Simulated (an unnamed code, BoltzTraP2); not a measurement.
# Band extrema and thermoelectric coefficients of Ga2AsP (invented, CuAu-ordered zincblende type)

Aim: where do the bands of Ga2AsP (invented, CuAu-ordered zincblende type) have their extrema, how heavy are electrons and holes, and what Seebeck coefficient follows?

Calculated with the unnamed code; DFT PBEsol, scalar-relativistic, plane waves, PAW.

## Step 1: Set-up

It takes space group P-4m2 (No. 115, tetragonal). Conventional cell: a = 3.887 Å, b = 3.887 Å, c = 5.496 Å, α = 90.00°, β = 90.00°, γ = 90.00°. P has 4 Ga at 2.38 Å nearest. As has 4 Ga at 2.38 Å nearest. Ga has 2 P at 2.38 Å and 2 As at 2.38 Å nearest. Farther neighbours are not listed.

## Step 2: A first look on a coarse mesh

A coarse mesh with broad smearing shows cheaply whether there is a gap and how far the cell is from rest. The later settings follow from it.

File input.yaml:

```yaml
crystal:
  lattice:
    - [3.88652, 0.0, 0.0]
    - [0.0, 3.88652, 0.0]
    - [0.0, 0.0, 5.49637]
  atoms:
    - { symbol: P, position: [0.0, 0.0, 0.0] }
    - { symbol: As, position: [0.5, 0.5, 0.5] }
    - { symbol: Ga, position: [0.0, 0.5, 0.25] }
    - { symbol: Ga, position: [0.5, 0.0, 0.75] }
kpoints:
  mp_grid: { grid: [6, 6, 4] }
hamiltonian:
  xc: pbesol
scf:
  occupations: { method: gaussian, width: 0.1 }
output:
  forces: true
  stress: true
  eigenvalues: true
```

Launch:

```bash
> dft run input.yaml --threads 2 --pin off --max-ram 5120MiB --backend cpu --events-out ev --progress --plain --runs-dir out
```

Numbers of over 12 decimals in the logs are rounded to 6 here.

Output:

```text
Engine: dft, x86_64-unknown-linux-gnu
Pseudopotentials: kind: paw
Pseudopotential: P, paw, valence charge 5, recommended cutoff 420 eV (normal), P.paw
Pseudopotential: As, paw, valence charge 15, recommended cutoff 420 eV (normal), As.paw
Pseudopotential: Ga, paw, valence charge 13, recommended cutoff 420 eV (normal), Ga.paw
Functional definition: PBEsol
  exchange = pbesol_x
  correlation = pbesol_c
Crystal: 4 atoms, lattice volume = 83.023 Å³
Basis set: ecut = 420 eV, 1659 PW (Γ), exchange–correlation on 54×54×80 points (8 copies of the dense FFT grid, shifted against one another)
Bands: 28, of which v1, the nominal top of the filled ones, is band 23 counted from 1 (22 counted from 0)
Symmetry: 8 space group operations
Space group: P-4m2 (ITA 115), of the structure as read, at distance tolerance 4.4e-5 Å
k-points: 30 of 144 (time reversal used)
Non-local potential: P, projectors of the file, l = 0: 2, l = 1: 2, l = 2: 2
Non-local potential: As, projectors of the file, l = 0: 2, l = 1: 2, l = 2: 3, l = 3: 1
Non-local potential: Ga, projectors of the file, l = 0: 2, l = 1: 2, l = 2: 3, l = 3: 1
PAW form: soft (Blöchl's): semilocal exchange-correlation on the pseudo side does not see the compensation charge
PAW frozen core: P, regenerated for the run's functional, and the local potential with it (the file was generated under x = pbe(κ = 0.804, μ = 0.219515), c = pbe(β = 0.066725))
PAW frozen core: As, regenerated for the run's functional, and the local potential with it (the file was generated under x = pbe(κ = 0.804, μ = 0.219515), c = pbe(β = 0.066725))
PAW frozen core: Ga, regenerated for the run's functional, and the local potential with it (the file was generated under x = pbe(κ = 0.804, μ = 0.219515), c = pbe(β = 0.066725))
PAW one-centre angular grid: P, 110 points (default); XC on 64 Gauss nodes
PAW one-centre angular grid: As, 590 points (default); XC on 64 Gauss nodes
PAW one-centre angular grid: Ga, 590 points (default); XC on 64 Gauss nodes
Initial density: superposition of atomic densities (neutral atoms: chi_scale 0, normalization atom), corrected by the library's trained network
Initial wavefunctions: pseudopotential atomic-orbital guess
Functional: x = pbesol(κ = 0.804, μ = 0.123457), c = pbesol(β = 0.046)
SCF iter   1: F=—  HF=-13040.824451 eV  |F-HF|=—  |Δ(HF+E_count)|=         —  Δρ=4.02e-3  dr2=2.17e-2  ethr=1.77e-3  ⟨swp⟩=6.2  Hψ=3721  notcnv=0
preconditioner: auto → Resta (q_TF=auto, 2.473 Å⁻¹)  ε∞=3.9  [insulator: Δε(μ)=1.271 eV  Ē_g=14.373 eV  σ=0.100 eV  W_gap=1.00  n_scr=20 (ndim 8)  ℏωp=24.5 eV  f_vac=0.038  D(μ)=0.00/eV (n_scr^D=0)  ε∞_Penn≈3.9]
SCF iter   2: F=—  HF=-13040.816569 eV  |F-HF|=—  |Δ(HF+E_count)|=   7.88e-3  Δρ=1.88e-3  dr2=4.39e-3  ethr=4.72e-5  ⟨swp⟩=2.1  Hψ=1264  notcnv=0  defer=1
SCF iter   3: F=—  HF=-13040.815826 eV  |F-HF|=—  |Δ(HF+E_count)|=   7.44e-4  Δρ=5.44e-4  dr2=3.60e-4  ethr=9.55e-6  ⟨swp⟩=2.9  Hψ=1360  notcnv=0  defer=2
SCF iter   4: F=—  HF=-13040.815921 eV  |F-HF|=—  |Δ(HF+E_count)|=   9.56e-5  Δρ=3.20e-4  dr2=9.64e-5  ethr=7.84e-7  ⟨swp⟩=2.0  Hψ=1357  notcnv=0  defer=2
SCF iter   5: F=—  HF=-13040.815868 eV  |F-HF|=—  |Δ(HF+E_count)|=   5.36e-5  Δρ=1.09e-4  dr2=9.46e-6  ethr=2.10e-7  ⟨swp⟩=2.0  Hψ=1360  notcnv=0  defer=2
SCF iter   6: F=—  HF=-13040.815869 eV  |F-HF|=—  |Δ(HF+E_count)|=   1.37e-6  Δρ=2.43e-5  dr2=3.93e-7  ethr=2.06e-8  ⟨swp⟩=2.3  Hψ=1242  notcnv=0  defer=2
SCF iter   7: F=-13040.815870 eV  HF=-13040.815870 eV  |F-HF|=7.83e-9  |Δ(HF+E_count)|=   5.42e-7  Δρ=8.15e-6  dr2=4.20e-8  ethr=2.17e-10  ⟨swp⟩=10.1  Hψ=4673  notcnv=0
SCF 1 converged in 7 iterations: F = -13040.815870 eV  dr2 = 4.20e-8
  greatest PAW one-centre occupation: 0.999 electrons in one spin orbital (limit 2), on the As atom at site 1 (counted from 0), in its partial waves of l = 2
SCF converged after 7 iterations
Free energy (F): -13040.815870 eV
Harris-Foulkes:  -13040.815870 eV  (|F-HF|=7.83e-9)
Internal energy: -13040.815870 eV  (E = F + TS)
E sigma→0 (E₀):  -13040.815870 eV
Fermi energy:    8.620926 eV
--- Per-component energies (eV) ---
  E_band       = -363.984756
  E_kinetic    = 407.278061
  E_local      = -6306.648232  (includes V_loc(G=0)·N_el)
  E_nonlocal   = 217.686562
  E_hartree    = 3087.156898
  E_xc         = -277.869648
  E_vxc        = -257.700226  (∫ρ·V_xc dr)
  E_paw        = -6246.101798  (= ΣΔE_a)
  E_vpaw       = -598.900051  (= ΣTr[D̂ρ^β])
  E_aug_tail   = -0.000209  (compensation charges beyond the density's cutoff)
  E_ewald      = -3925.055984
  E_core_change = 2.738480  (= ΣΔE_core)
  E_smearing   = -0.000000  (= −TS)
  E_closure    = 0.000000  (closes the sum)
  Σ components = -13040.815870   (vs F -13040.815870, Δ=0.00e0)
--- Forces (eV/Å), atoms counted from 1 ---
  atom   1  P     -0.00000000     0.00000000     0.00000000
  atom   2  As    -0.00000000     0.00000000     0.00000000
  atom   3  Ga     0.00000000     0.00000000    -0.76911228
  atom   4  Ga     0.00000000     0.00000000     0.76911228
  max |Σ_I F_I| component: 3.47e-18 eV/Å
--- Stress (GPa, compression-positive) ---
        2.506233       0.000000      -0.000000
        0.000000       2.506233       0.000000
       -0.000000       0.000000       2.256181
  P = ⅓ Tr σ = 2.4229 GPa (24.229 kbar)
--- Band table (eV; the first three rows and the last of 30) ---
  k-point 0: bands = [... 19 lower, 5.1560, 7.9599, 7.9679, 7.9679, 9.2719, 9.3544, 9.5953, 11.7301, ... 1 higher]
  k-point 1: bands = [... 19 lower, 5.4246, 6.2164, 7.2746, 7.2746, 9.3696, 10.2364, 10.7765, 11.1806, ... 1 higher]
  k-point 2: bands = [... 19 lower, 6.1465, 6.1465, 6.2354, 6.2354, 9.8657, 10.0042, 11.3812, 11.5168, ... 1 higher]
  k-point 29: bands = [... 19 lower, 4.2236, 4.2236, 4.3840, 4.4038, 12.4746, 12.7127, 12.7981, 12.7981, ... 1 higher]
```

Elapsed: 3.6 s, on 2 threads of Intel Xeon Platinum 8488C (Sapphire Rapids), shared host; peak memory 0.39 GiB.

The column dr2 measures how far the density is from self-consistency, as an energy; F and HF (Harris–Foulkes) agree once it is small.

A gap read on the k-mesh alone can miss the band edges.

Numbers from this step:

```
free energy                         : -13040.8159 eV
pressure                            : 2.423 GPa
energy per atom                     : -3260.2040 eV
volume per atom                     : 20.76 Å³
VBM k                               : 0, 0, 0
CBM k                               : 0, 0, 0
gap on the ground-state mesh        : 1.304 eV
direct gap on the ground-state mesh : 1.304 eV
```

Force by atom:

```tsv
atom	x (eV/Å)	y (eV/Å)	z (eV/Å)	size
P1	0.000	0.000	0.000	0.000
As2	0.000	0.000	0.000	0.000
Ga3	0.000	0.000	-0.769	0.769
Ga4	0.000	0.000	0.769	0.769
```

The cell starts compressed (2.4 GPa), and the mesh shows a gap of 1.30 eV.

## Step 3: Rough relaxation

The start is far from rest, so a rough relaxation on the coarse mesh comes first.

input.yaml, as its differences from that of step 2:

```diff
@@ -20 +20,6 @@
   eigenvalues: true
+relax:
+  adjacent_minimum: "off"
+  f_tol: 0.05
+  max_steps: 80
+  cell: { stress_tol: 0.5 }
```

Output:

```text
[...]
Crystal: 4 atoms, lattice volume = 83.023 Å³
Basis set: ecut = 420 eV, 1659 PW (Γ), exchange–correlation on 54×54×80 points (8 copies of the dense FFT grid, shifted against one another)
Bands: 28, of which v1, the nominal top of the filled ones, is band 23 counted from 1 (22 counted from 0)
Symmetry: 8 space group operations
[...]
k-points: 30 of 144 (time reversal used)
[...]
SCF iter   1: F=—  HF=-13040.824451 eV  |F-HF|=—  |Δ(HF+E_count)|=         —  Δρ=4.02e-3  dr2=2.17e-2  ethr=1.77e-3  ⟨swp⟩=6.2  Hψ=3721  notcnv=0
[...]
SCF iter   7: F=-13040.815870 eV  HF=-13040.815870 eV  |F-HF|=7.72e-9  |Δ(HF+E_count)|=   5.41e-7  Δρ=8.14e-6  dr2=4.20e-8  ethr=2.17e-10  ⟨swp⟩=10.2  Hψ=4676  notcnv=0
SCF 1 converged in 7 iterations: F = -13040.815870 eV  dr2 = 4.20e-8
[...]
relax step   1: F+E_penalty+E_count = -13040.81586972 eV  Δ(F+E_penalty+E_count) = +0.000e0 eV  max|allowed force component| = 7.691e-1 eV/Å  Δτ_max = 0.0000 Å  P = +2.423 GPa  Ω = 83.023 Å³  (7 SCF iters, dr2 threshold 1.00e-7 eV, accepted)
Crystal: 4 atoms, lattice volume = 84.898 Å³
Basis set: ecut = 420 eV, 1675 PW (Γ), exchange–correlation on 54×54×80 points (8 copies of the dense FFT grid, shifted against one another)
[...]
iter 1 solved again at ethr=1.35e-5 eV; its pass at ethr=3.10e-3 eV (dr2=6.22e-3 eV) is discarded
[...]
SCF iter   7: F=-13040.868745 eV  HF=-13040.868745 eV  |F-HF|=2.79e-8  |Δ(HF+E_count)|=   2.73e-7  Δρ=6.15e-6  dr2=4.45e-8  ethr=8.70e-10  ⟨swp⟩=6.9  Hψ=3929  notcnv=0
SCF 2 converged in 7 iterations: F = -13040.868745 eV  dr2 = 4.45e-8
relax step   2: F+E_penalty+E_count = -13040.86874501 eV  Δ(F+E_penalty+E_count) = -5.288e-2 eV  max|allowed force component| = 1.438e-3 eV/Å  Δτ_max = 0.0489 Å  P = +0.394 GPa  Ω = 84.898 Å³  energy of the carried Pulay correction = -4.295e-4 eV  (7 SCF iters, dr2 threshold 4.00e-7 eV, accepted)
[...]
SCF iter   5: F=-13040.869191 eV  HF=-13040.869191 eV  |F-HF|=1.36e-9  |Δ(HF+E_count)|=   3.30e-9  Δρ=9.52e-7  dr2=1.36e-9  ethr=8.70e-12  ⟨swp⟩=6.0  Hψ=3295  notcnv=0
SCF 3 converged in 5 iterations: F = -13040.869191 eV  dr2 = 1.36e-9
relax step   3: F+E_penalty+E_count = -13040.86919145 eV  Δ(F+E_penalty+E_count) = -4.464e-4 eV  max|allowed force component| = 1.495e-3 eV/Å  Δτ_max = 0.0000 Å  P = +0.396 GPa  Ω = 84.898 Å³  stress off target by 4.81e-1 GPa  SCF on the basis re-selected at this cell (its energy is not comparable with the rows above)  (5 SCF iters)
basis re-selected at this cell: Δ(F+E_penalty+E_count) = -4.464e-4 eV, ΔP = +0.003 GPa vs the last step (what re-selecting the basis moved, of the pressure what is left beyond the Pulay correction that the steps carried, after the strain that the cell walked since its last selection, with what the two solves' SCF thresholds leave and, on support functions, any second-order correction that the steps lacked; it is no m [...]
SCF converged after 5 iterations
Free energy (F): -13040.869191 eV
[...]
Internal energy: -13040.869191 eV  (E = F + TS)
E sigma→0 (E₀):  -13040.869191 eV
Fermi energy:    8.231852 eV
[...]
--- Forces (eV/Å), atoms counted from 1 ---
  atom   1  P      0.00000000     0.00000000    -0.00000000
  atom   2  As     0.00000000     0.00000000    -0.00000000
  atom   3  Ga    -0.00000000     0.00000000    -0.00149513
  atom   4  Ga    -0.00000000     0.00000000     0.00149513
  max |Σ_I F_I| component: 5.12e-17 eV/Å
--- Stress (GPa, compression-positive) ---
        0.354322       0.000000       0.000000
        0.000000       0.354322       0.000000
        0.000000       0.000000       0.480747
  P = ⅓ Tr σ = 0.3965 GPa (3.965 kbar)
--- Band table (eV; the first three rows and the last of 30) ---
  k-point 0: bands = [... 19 lower, 4.8893, 7.6742, 7.6881, 7.6881, 8.7684, 9.1008, 9.2309, 11.4286, ... 1 higher]
  k-point 1: bands = [... 19 lower, 5.1418, 5.9038, 7.0264, 7.0264, 9.0406, 9.8674, 10.3922, 10.9149, ... 1 higher]
  k-point 2: bands = [... 19 lower, 5.6693, 5.6693, 6.1914, 6.1914, 9.4094, 9.7909, 11.0629, 11.1954, ... 1 higher]
  k-point 29: bands = [... 19 lower, 4.0354, 4.0354, 4.1863, 4.2076, 12.2695, 12.3542, 12.4322, 12.4322, ... 1 higher]
--- Relaxed structure (2 steps of the walk, 2 accepted, 1 SCFs on fresh bases) ---
  F+E_penalty+E_count = -13040.86919145 eV   max|allowed force component| = 1.495e-3 eV/Å   (the final SCF, on the basis selected at the relaxed cell)
  cell:  # Å, volume = 84.8981 Å³
    - [3.920636, 0.0, 0]
    - [0.0, 3.920636, 0.0]
    - [0, 0.0, 5.523122]
  atoms:
    - { symbol: P, position: [0, 0.0, 3.1561257265737336e-19] }
    - { symbol: As, position: [0.500000, 0.500000, 0.5] }
    - { symbol: Ga, position: [0, 0.500000, 0.241096] }
    - { symbol: Ga, position: [0.500000, 0.0, 0.758904] }
```

Run time: 8.6 s. Hardware: 2 threads; peak memory 0.45 GiB; 17 s of CPU time.

The steps of the relaxation:

```tsv
step	energy less that of the first step (eV)	largest force component (eV/Å)	pressure (GPa)	volume (Å³)
1	0.0000	0.7691	2.42	83.02
2	-0.0529	0.0014	0.39	84.90
3*	-0.0533	0.0015	0.40	84.90
```

Relaxation steps marked * repeat the geometry before them on a plane-wave basis chosen anew for their cell, so energy and pressure can jump there.

The run keeps the 8 symmetry operations that it works with, so distortions that break them were not tested.

```tsv
conventional cell, symmetrised	before	after	change
a (Å)	3.887	3.921	+0.9 %
b (Å)	3.887	3.921	+0.9 %
c (Å)	5.496	5.523	+0.5 %
volume (Å³/atom)	20.76	21.22	+2.3 %
```

The atoms that moved most (Å, as changes of fractional coordinates times the final cell):

```tsv
atom	dx	dy	dz	length
Ga4	0.000	0.000	0.049	0.049
Ga3	0.000	0.000	-0.049	0.049
```

Final coordinates:

```cif
data_structure
_symmetry_space_group_name_H-M 'P 1'
_symmetry_Int_Tables_number 1
_cell_length_a 3.9206
_cell_length_b 3.9206
_cell_length_c 5.5231
_cell_angle_alpha 90.000
_cell_angle_beta 90.000
_cell_angle_gamma 90.000
_cell_volume 84.90
loop_
_atom_site_label
_atom_site_type_symbol
_atom_site_fract_x
_atom_site_fract_y
_atom_site_fract_z
_atom_site_occupancy
P1 P 0.00000 0.00000 0.00000 1
As2 As 0.50000 0.50000 0.50000 1
Ga3 Ga 0.00000 0.50000 0.24110 1
Ga4 Ga 0.50000 0.00000 0.75890 1
```

Numbers from this step:

- free energy: -13040.8692 eV
- pressure: 0.3965 GPa
- energy per atom: -3260.2173 eV
- volume per atom: 21.22 Å³
- gap on the ground-state mesh: 1.080 eV
- direct gap on the ground-state mesh: 1.080 eV

The relaxation ends with a largest force component of 0.0015 eV/Å and a pressure of 0.40 GPa.

[end of part 1 of 3]

[Launcher and loader lines and one remark on files are left out of these logs.]

[Logs are printed without paths, hosts, clocks, repeated set-up lines and the standing remarks that a program may print on its own settings, such as how far it seeks lower states.]

[Hosts, paths, dates, database ids (printed as entryN), source tags and the programs' standing remarks are cut or masked in the printed files.]
